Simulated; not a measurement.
# From PBE to G0W0: MoSTe/MoSTe (bilayer of trigonal-prismatic sheets), part 2 of 2

Wanted: the gap of MoSTe/MoSTe (bilayer of trigonal-prismatic sheets) with a many-body correction, and the time that it takes.

PBE, then G0W0 on it, plane waves, PAW. Known limits of the many-body steps: finite bands, screening cutoff and k mesh; no spin-orbit coupling in G0W0.

So far. Step 2 (Relaxing the structure): The program's warnings for this run: xc potential rough in thin density. Step 3 (The PBE band structure): Over mesh and path the gap is 0.523 eV, from k = Γ to k = (0.200, 0.200, 0.000). The least direct gap found is 1.450 eV, at k = (0.167, 0.167, 0.000).

In doubt: masses and optical values from hybrid runs of this build are listed as unsure (in some of the runs), which bears on the screening that GW takes from such a start.

## (4) G0W0 on the 6×6×1 mesh

G0W0 replaces the xc potential by a self-energy built once from the orbitals of the start. Levels are corrected in the window of bands that the input names, at points of the mesh.

This step: G0W0 on PBE, plane waves, PAW; PAW set soft_1.

Input file input.yaml:

```yaml
crystal:
  lattice:
    - [3.3255730885, 0.0, 0.0]
    - [-1.6627865443, 2.8800307768, 0.0]
    - [0.0, 0.0, 43.7]
  atoms:
    - { symbol: Mo, position: [0.3333333333, 0.6666666667, 0.4264912392] }
    - { symbol: S, position: [0.6666666667, 0.3333333333, 0.460264441] }
    - { symbol: Te, position: [0.6666666667, 0.3333333333, 0.3827576964] }
    - { symbol: Mo, position: [0.3333333333, 0.6666666667, 0.5735087608] }
    - { symbol: S, position: [0.6666666667, 0.3333333333, 0.539735559] }
    - { symbol: Te, position: [0.6666666667, 0.3333333333, 0.6172423036] }
  periodic: [true, true, false]
kpoints:
  mp_grid: { grid: [6, 6, 1] }
hamiltonian:
  xc: pbe
  pseudopotentials: { kind: paw, paw: { folder: soft_1 } }
scf:
  occupations: { method: fixed }
  convergence: { dr2_threshold: 1.0e-10 }
gw:
  n_empty_bands: 617
  ecut_chi: 75.0
  qp_bands: [v2, c2]
  qp_kpoints: band_edges
  screening: { model: contour_deformation }
```

On the command line:

```console
$ dft run input.yaml --threads 8 --pin off --max-ram 17510MiB --backend cpu --events-out ev --progress --plain --runs-dir out
```

Numbers of over 12 decimals in the logs are rounded to 6 here.

What it wrote:

```text
[...]
Crystal: 6 atoms, lattice volume = 418.548 Å³
Basis set: ecut = 420 eV, 8295 PW (Γ)
Bands: 44, of which v1, the nominal top of the filled ones, is band 36 counted from 1 (35 counted from 0)
Symmetry: 12 space group operations
[...]
k-points: 7 of 36 (time reversal used)
[...]
SCF iter   1: F=—  HF=-25681.602456 eV  |F-HF|=—  |Δ(HF+E_count)|=         —  Δρ=3.69e-2  dr2=1.08e1  ethr=3.10e-3  ⟨swp⟩=7.4  Hψ=1585  notcnv=0  defer=35
[...]
SCF iter  14: F=-25679.331006 eV  HF=-25679.331006 eV  |F-HF|=8.73e-11  |Δ(HF+E_count)|=  1.46e-11  Δρ=9.62e-8  dr2=4.51e-11  ethr=1.00e-12  ⟨swp⟩=18.0  Hψ=2101  notcnv=0
SCF 1 converged in 14 iterations: F = -25679.331006 eV  dr2 = 4.51e-11
[...]
G₀W₀ screening: q 1/7
[... further progress lines ...]
SCF converged after 14 iterations
Free energy (F): -25679.331006 eV
[...]
Internal energy: -25679.331006 eV  (E = F + TS)
E sigma→0 (E₀):  -25679.331006 eV
Fermi energy:    -3.852060 eV
[...]
--- Band table (eV; the first three rows and the last of 7) ---
  k-point 0: bands = [... 32 lower, -5.3445, -5.3445, -4.8137, -3.8521, -1.8640 (-1.8640°), -1.8640 (-1.8640°), -1.7658 (-1.7658°), -1.7658 (-1.7658°), ... 4 higher]
  k-point 1: bands = [... 32 lower, -5.5599, -5.5584, -4.9103, -4.3214, -2.5231, -2.4280, -2.1010, -1.8871, ... 4 higher]
  k-point 2: bands = [... 32 lower, -5.5118, -5.2627, -5.2516, -5.1413, -3.0773, -2.9741, -2.5417, -2.5045, ... 4 higher]
  k-point 6: bands = [... 32 lower, -6.7119, -6.3107, -4.7539, -4.7444, -3.2366, -3.2356, -2.3753, -2.1821, ... 4 higher]
  ° read free of the cell's end (the report's vacuum.weakly_bound_levels)
--- G₀W₀: contour deformation, 7 samples at zero and on the imaginary axis and 1 off it, 36 q-points, 617 empty bands' worth ---
  eigenvalues of the whole cell's RPA ε∞ on this k-mesh (on a slab, of 1 + 4πα/V) = 1.2617, 6.2827, 6.2827; static W/v taken at q = 0 is 0.305484
  gw.qp_kpoints: band_edges: 6 of 7 stored k-points solved, in 1 pass; an edge of the gap read off the rows below is read off those points alone
    valence top: of the k-points left out ik 3 came nearest to being solved in a further pass, in band 36 (counted from 1, as in the quasiparticle table): it holds the edge there only if its correction is more favourable than any solved in that band by at least 1.038 eV; those differ by 0.119 eV
    conduction bottom: of the k-points left out ik 3 came nearest to being solved in a further pass, in band 37 (counted from 1, as in the quasiparticle table): it holds the edge there only if its correction is more favourable than any solved in that band by at least 0.557 eV; those differ by 0.179 eV
    ik  band        ε_KS         Σx   Σc(E_QP)       V_xc       Z   E_QP_lin       E_QP  E_QP is
     0    35     -4.8137   -17.9156     0.9624   -16.9539  0.7009    -4.8131    -4.8131  root
     0    36     -3.8521   -18.8310     0.7151   -18.1747  0.7140    -3.7933    -3.7932  root
     0    37     -1.8640   -13.7655    -4.0109   -18.3264  0.7039    -1.3025    -1.3141  root
     0    38     -1.8640   -13.7655    -4.0109   -18.3264  0.7039    -1.3025    -1.3141  root
     1    35     -4.9103   -18.4361     1.1704   -17.2788  0.7024    -4.8973    -4.8972  root
     1    36     -4.3214   -18.7988     1.0309   -17.8013  0.7138    -4.2880    -4.2880  root
     1    37     -2.5231   -12.8414    -3.6882   -16.9750  0.7212    -2.0712    -2.0777  root
     1    38     -2.4280   -13.0375    -3.7365   -17.2566  0.7223    -1.9375    -1.9455  root
     2    35     -5.2516   -18.6131     1.2152   -17.3577  0.7190    -5.2918    -5.2917  root
     2    36     -5.1413   -18.5322     1.3893   -17.1333  0.7046    -5.1509    -5.1509  root
     2    37     -3.0773   -13.6468    -3.7949   -17.9673  0.7156    -2.5420    -2.5517  root
     2    38     -2.9741   -13.7609    -3.8063   -18.1046  0.7146    -2.4259    -2.4367  root
     4    35     -4.9855   -18.8317     1.2196   -17.6281  0.7071    -4.9695    -4.9695  root
     4    36     -4.7396   -18.8127     1.2030   -17.6184  0.7137    -4.7308    -4.7308  root
     4    37     -3.2892   -13.3505    -3.4606   -17.2932  0.7251    -2.8004    -2.8072  root
     4    38     -3.1637   -13.7800    -3.5208   -17.8281  0.7226    -2.6279    -2.6365  root
     5    35     -4.9396   -18.2737     0.8741   -17.4293  0.7112    -4.9099    -4.9098  root
     5    36     -4.8303   -18.5172     0.8658   -17.6982  0.7117    -4.7835    -4.7835  root
     5    37     -3.0162   -14.3063    -3.7573   -18.6061  0.7102    -2.4626    -2.4738  root
     5    38     -2.9297   -14.4481    -3.7938   -18.7957  0.7078    -2.3635    -2.3759  root
     6    35     -4.7539   -18.3451     0.4700   -17.9806  0.7111    -4.6485    -4.6482  root
     6    36     -4.7444   -18.3560     0.4598   -18.0061  0.7115    -4.6348    -4.6345  root
     6    37     -3.2366   -15.6401    -3.7723   -20.0369  0.7026    -2.5990    -2.6120  root
     6    38     -3.2356   -15.6485    -3.7688   -20.0421  0.7026    -2.5978    -2.6108  root
```

Elapsed: 8.5 min, on 8 threads of Arm Neoverse V1, shared host; peak memory 13 GiB; 65 min of CPU time.

Numbers from this step:

- bands summed: 653
- plane waves in the screening matrix: 643
- q-points in the mesh: 36
- G0W0 gap over the corrected points: 0.9860 eV
- k of the valence top: 0, 0, 0
- k of the conduction bottom: 0.1667, 0.1667, 0
- starting gap on the mesh: 0.5629 eV
- Z at the valence top: 0.7140
- Z at the conduction bottom: 0.7251
- least direct G0W0 gap over the corrected points: 1.924 eV

Over 6 of 7 irreducible mesh points the G0W0 gap is 0.986 eV, from k = Γ to k = (0.167, 0.167, 0.000). The PBE gap of this run on the mesh is 0.563 eV. The two states that bound the G0W0 gap lie that far apart at the start, so the correction of the gap is 0.986 − 0.563 = +0.423 eV. The program's warnings for this run: metallic iterate.

Labels follow the order of the start: v1 is the top filled band, c1 the lowest empty one; levels that stay degenerate share a row, the window can cut a multiplet, doubted levels are not marked in this list, bands outside the window were not corrected, and the list may be a part of the corrected levels. Levels before and after the correction, in eV, zero at the valence-band top of each column:

```
           conduction bottom  valence top
Kohn-Sham               0.56         0.00
     G0W0               0.99         0.00
```

|  | level | occupation | energy (eV) |
| --- | --- | --- | --- |
| Kohn-Sham | Γ v2 | 2 | -0.962 |
| Kohn-Sham | Γ v1 | 2 | 0.000 |
| Kohn-Sham | Γ c1-c2 | 0 | 1.988 |
| Kohn-Sham | (0.167 0.167 0) v2 | 2 | -1.133 |
| Kohn-Sham | (0.167 0.167 0) v1 | 2 | -0.887 |
| Kohn-Sham | (0.167 0.167 0) c1 | 0 | 0.563 |
| Kohn-Sham | (0.167 0.167 0) c2 | 0 | 0.688 |
| G0W0 | Γ v2 | 2 | -1.020 |
| G0W0 | Γ v1 | 2 | 0.000 |
| G0W0 | Γ c1-c2 | 0 | 2.479 |
| G0W0 | (0.167 0.167 0) v2 | 2 | -1.176 |
| G0W0 | (0.167 0.167 0) v1 | 2 | -0.938 |
| G0W0 | (0.167 0.167 0) c1 | 0 | 0.986 |
| G0W0 | (0.167 0.167 0) c2 | 0 | 1.157 |

The parts of the quasiparticle energy for the two states that bound the G0W0 gap, in eV on the run's own scale (QP = start + Σx + Σc − Vxc, with Σc at the quasiparticle energy):

| edge | k | band | start | Σx | Σc | Vxc | Z | QP |
| --- | --- | --- | --- | --- | --- | --- | --- | --- |
| valence top | Γ | 36 | −3.852 | −18.831 | 0.715 | −18.175 | 0.714 | −3.793 |
| conduction bottom | (0.167, 0.167, 0.000) | 37 | −3.289 | −13.351 | −3.461 | −17.293 | 0.725 | −2.807 |

## (5) Spin-orbit coupling

This run has two-component orbitals with spin-orbit coupling.

This step: DFT, PBE with spin-orbit coupling, plane waves, PAW; PAW set soft_1.

input.yaml: that of step 4 with these lines changed.

```diff
@@ -15,13 +15,22 @@
   mp_grid: { grid: [6, 6, 1] }
+  band_path:
+    path:
+      - [0.0, 0.0, 0.0]
+      - [0.5, 0.0, 0.0]
+      - [0.3333333333, 0.3333333333, 0.0]
+      - [0.2, 0.2, 0.0]
+      - [0.1666666667, 0.1666666667, 0.0]
+    npoints: 1
 hamiltonian:
   xc: pbe
-  pseudopotentials: { kind: paw, paw: { folder: soft_1 } }
+  pseudopotentials: { kind: paw_fr, paw: { folder: soft_1 } }
 scf:
-  occupations: { method: fixed }
-  convergence: { dr2_threshold: 1.0e-10 }
-gw:
-  n_empty_bands: 617
-  ecut_chi: 75.0
-  qp_bands: [v2, c2]
-  qp_kpoints: band_edges
-  screening: { model: contour_deformation }
+  occupations: { method: fermi_dirac, width: 0.02 }
+  n_extra_bands: 12
+magnetization:
+  noncollinear: true
+  spin_orbit: true
+output:
+  eigenvalues: true
+  forces: true
+  stress: true
```

What it wrote:

```text
[...]
non-collinear run that drives no moment, with spin-orbit: no starting moment large enough to seed its density (crystal.atoms[].spin), no starting occupations that ask for one, no magnetisation constraint and no magnetic field, so the semilocal B_xc is pinned to zero
Crystal: 6 atoms, lattice volume = 418.548 Å³
Basis set: ecut = 420 eV, 8295 PW (Γ), exchange–correlation on 48×48×600 points (8 copies of the dense FFT grid, shifted against one another)
Bands: 84, of which v1, the nominal top of the filled ones, is band 72 counted from 1 (71 counted from 0)
Symmetry: 12 space group operations + 12 with time reversal
[...]
k-points: 7 of 36 (time reversal used)
Projection manifold: j_resolved (fully-relativistic pseudo-atomic orbitals)
[...]
SCF iter   1: F=—  HF=-25689.369067 eV  |F-HF|=—  |Δ(HF+E_count)|=         —  Δρ=3.71e-2  dr2=1.08e1  dr2_m=0.00e0 (ungated)  ethr=3.10e-3  |M|=0.00e0 ∫|m|=0.00e0 μB  |m|>n=0.0e0 m-floor=0.0e0 τ_xc=0.0e0  β_m=0.30  ⟨swp⟩=11.9  Hψ=4060  notcnv=0
[...]
spin=Noncollinear: Resta preconditioning applied to the charge; magnetization (m_x, m_y, m_z) channels mix plain (no charge-response kernel on spin).
SCF iter   2: F=—  HF=-25687.462560 eV  |F-HF|=—  |Δ(HF+E_count)|=    1.91e0  Δρ=1.51e-2  dr2=1.41e0  dr2_m=0.00e0 (ungated)  ethr=3.10e-3  |M|=0.00e0 ∫|m|=0.00e0 μB  |m|>n=0.0e0 m-floor=0.0e0 τ_xc=0.0e0  β_m=0.33  ⟨swp⟩=4.0  Hψ=1306  notcnv=0  defer=34
[...]
site 2: m = (+0.0000, +0.0000, +0.0000) μB, |m| = 0.0000 μB  (R = 1.12 Å)
  site 3: m = (+0.0000, +0.0000, +0.0000) μB, |m| = 0.0000 μB  (R = 1.00 Å)
  site 4: m = (+0.0000, +0.0000, +0.0000) μB, |m| = 0.0000 μB  (R = 1.00 Å)
  site 5: m = (+0.0000, +0.0000, +0.0000) μB, |m| = 0.0000 μB  (R = 1.12 Å)
Free energy (F): -25687.093860 eV
[...]
Internal energy: -25687.093860 eV  (E = F + TS)
E sigma→0 (E₀):  -25687.093860 eV
Entropy (-TS):   -0.000000 eV (-0.000 meV/atom)
Fermi energy:    -3.581788 eV
[...]
--- Forces (eV/Å), atoms counted from 1 ---
  atom   1  Mo    -0.00000000     0.00000000    -0.02347088
  atom   2  S      0.00000000    -0.00000000     0.02236294
  atom   3  Te    -0.00000000    -0.00000000    -0.16012861
  atom   4  Mo    -0.00000000     0.00000000     0.02347088
  atom   5  S      0.00000000    -0.00000000    -0.02236294
  atom   6  Te    -0.00000000    -0.00000000     0.16012861
  max |Σ_I F_I| component: 3.01e-17 eV/Å
--- 2D stress c σ (N/m, compression-positive) ---
        4.212890       0.000000       0.000000
        0.000000       4.212890       0.000000
        0.000000       0.000000       0.000000
  P = ½ c Tr σ = 4.2129 N/m
--- Band table (eV; the first three rows and the last of 7) ---
  k-point 0: bands = [... 68 lower, -4.7933, -4.7933, -3.8406, -3.8406, -1.8789 (-1.8789°), -1.8789 (-1.8789°), -1.8352 (-1.8352°), -1.8352 (-1.8352°), ... 8 higher]
  k-point 1: bands = [... 68 lower, -4.8986, -4.8986, -4.3113, -4.3113, -2.5381, -2.5381, -2.4521, -2.4521, ... 8 higher]
  k-point 2: bands = [... 68 lower, -5.2143, -5.2143, -5.1214, -5.1214, -3.0683, -3.0683, -2.9566, -2.9566, ... 8 higher]
  k-point 6: bands = [... 68 lower, -4.8297, -4.8227, -4.6467, -4.6365, -3.2402, -3.2401, -3.2135, -3.2128, ... 8 higher]
  ° read free of the cell's end (the report's vacuum.weakly_bound_levels)
[key lines of the parts left out:]
SCF converged after 11 iterations
Magnetization: |M| = 0.0000 μB,  M = (+0.0000, +0.0000, +0.0000) μB
```

Wall time 25 s (8 threads); peak memory 3.6 GiB; 3.2 min of CPU time.

Numbers from this step:

| Property | Result |
| --- | --- |
| gap | 0.5229 eV |
| valence top at | Γ |
| conduction bottom at | k = (0.200, 0.200, 0.000) |
| least direct gap | 1.388 eV |
| cell height | 43.7 Å |
| thickness between outer atoms | 10.25 Å |
| ionisation potential (top face) | 3.841 eV |
| electron affinity (top face) | 3.318 eV |

Over mesh and listed points the gap is 0.523 eV, from k = Γ to k = (0.200, 0.200, 0.000). The least direct gap found is 1.388 eV, at k = (0.167, 0.167, 0.000). PBE+SOC against PBE: 0.523 − 0.523 = +0.000 eV, with the same mesh, set of files (read in its fully relativistic form for the spin-orbit run) and cutoff, and both edges at the same k points. The spin-orbit run sees mesh and listed points alone, so its gap is an upper bound: the coupling can move an edge off these points, the more so as this crystal has no centre of inversion, and the change over the zone, its sign included where it is small, is not known.

## (6) The runs together

Each gap is the least one over the points named; times are wall times on shared hosts, not benchmarks. A G0W0 time includes the run's own self-consistent start. Runs with listed points see these and the mesh alone, so an edge that moves elsewhere is missed. Rows marked * are further runs, not shown as steps, whose inputs differ from the G0W0 step on the same start in the columns given; solver thresholds can differ too.

| level | mesh | files, cutoff | bands summed, screening | points | gap (eV) | valence top | conduction bottom | least direct gap (eV) | time |
| --- | --- | --- | --- | --- | --- | --- | --- | --- | --- |
| PBE | 6×6×1 | soft_1 PAW, 420 eV | - | mesh and path | 0.523 | Γ | (0.200, 0.200, 0.000) | 1.450 | 6.7 s |
| PBE+SOC | 6×6×1 | soft_1 PAW, 420 eV | - | mesh and listed points | 0.523 | Γ | (0.200, 0.200, 0.000) | 1.388 | 25 s |
| G0W0@PBE* | 6×6×1 | soft_1 PAW, 420 eV | 285, 41 eV | 6 of 7 irreducible mesh points | 0.941 | Γ | (0.167, 0.167, 0.000) | 1.893 | 92 s |
| G0W0@PBE | 6×6×1 | soft_1 PAW, 420 eV | 653, 75 eV | 6 of 7 irreducible mesh points | 0.986 | Γ | (0.167, 0.167, 0.000) | 1.924 | 8.5 min |

## (7) Results

| Property | Result |
| --- | --- |
| PBE gap over mesh and path | 0.523 eV, from k = Γ to k = (0.200, 0.200, 0.000) |
| G0W0@PBE gap over 6 of 7 irreducible mesh points | 0.986 eV, from k = Γ to k = (0.167, 0.167, 0.000) |
| PBE+SOC gap over mesh and listed points | 0.523 eV |
| GW settings | 6×6×1 mesh, 617 empty bands, screening to 75 eV, PAW set soft_1 files |
| known limits | finite bands, screening cutoff and k mesh; no spin-orbit coupling in G0W0 |

Over 6 of 7 irreducible mesh points the G0W0 gap is 0.986 eV, from k = Γ to k = (0.167, 0.167, 0.000). The PBE gap of this run on the mesh is 0.563 eV. The two states that bound the G0W0 gap lie that far apart at the start, so the correction of the gap is 0.986 − 0.563 = +0.423 eV. The valence state moves by −3.793 − (−3.852) = +0.059 eV and the conduction state by −2.807 − (−3.289) = +0.482 eV, on the run's own scale; with 285 bands the edge states move by +0.402 and +0.781 eV, so the split between the edges depends on the bands and cutoff. Over mesh and path, PBE puts the conduction bottom at k = (0.200, 0.200, 0.000), where no G0W0 correction was computed. The G0W0 gap over the whole zone is therefore not known from this run; at its settings it can only be equal to or under the 0.986 eV found, and no correction is carried over from another point. For the start itself the gap is 0.523 eV over mesh and path and 0.563 eV on the mesh of the G0W0 run. From 285 bands and 41 eV to 653 bands and 75 eV the gap moves by 0.986 − 0.941 = +0.045 eV; bands and screening cutoff rise together, so their parts are not told apart. Two runs can't test a law of convergence, so the limit is not known. G0W0 on other starts in this series, not shown as steps and not all at these settings: 1.146 eV on HSE06 (6×6×1, soft_1 PAW, 322 bands, 45 eV). PBE+SOC against PBE: 0.523 − 0.523 = +0.000 eV, with the same mesh, set of files (read in its fully relativistic form for the spin-orbit run) and cutoff, and both edges at the same k points. The spin-orbit run sees mesh and listed points alone, so its gap is an upper bound: the coupling can move an edge off these points, the more so as this crystal has no centre of inversion, and the change over the zone, its sign included where it is small, is not known. What spin-orbit coupling does to the G0W0 levels was not computed, so no sum with the G0W0 gap is formed. For the G0W0 step: the program's warnings for this run: metallic iterate. For the further run with 285 bands on the 6×6×1 mesh, the program warns: metallic iterate. The G0W0 runs are scalar-relativistic. No pair of G0W0 runs that differ in the mesh alone is shown (6×6×1 is a supercell whose nearest images lie 20 Å apart), so the error from the mesh is not known here. G0W0 is shown with one set of atomic data (soft_1 PAW), so the error from the files is not known here.

[Paths, hosts, dates, memory and timing lines, banners, echoed tables and standing remarks are left out of the program output.]

[Logs are printed without paths, hosts, clocks, repeated set-up lines and the standing remarks that a program may print on its own settings, such as how far it seeks lower states.]

[Runs of the session that timed out or met a known fault of the program may be left out.]

[Cells called generated may have been cut or substituted from an entry of the Crystallography Open Database or the Materials Project.]

[Hosts, paths, dates, database ids (printed as entryN), source tags and the programs' standing remarks are cut or masked in the printed files.]
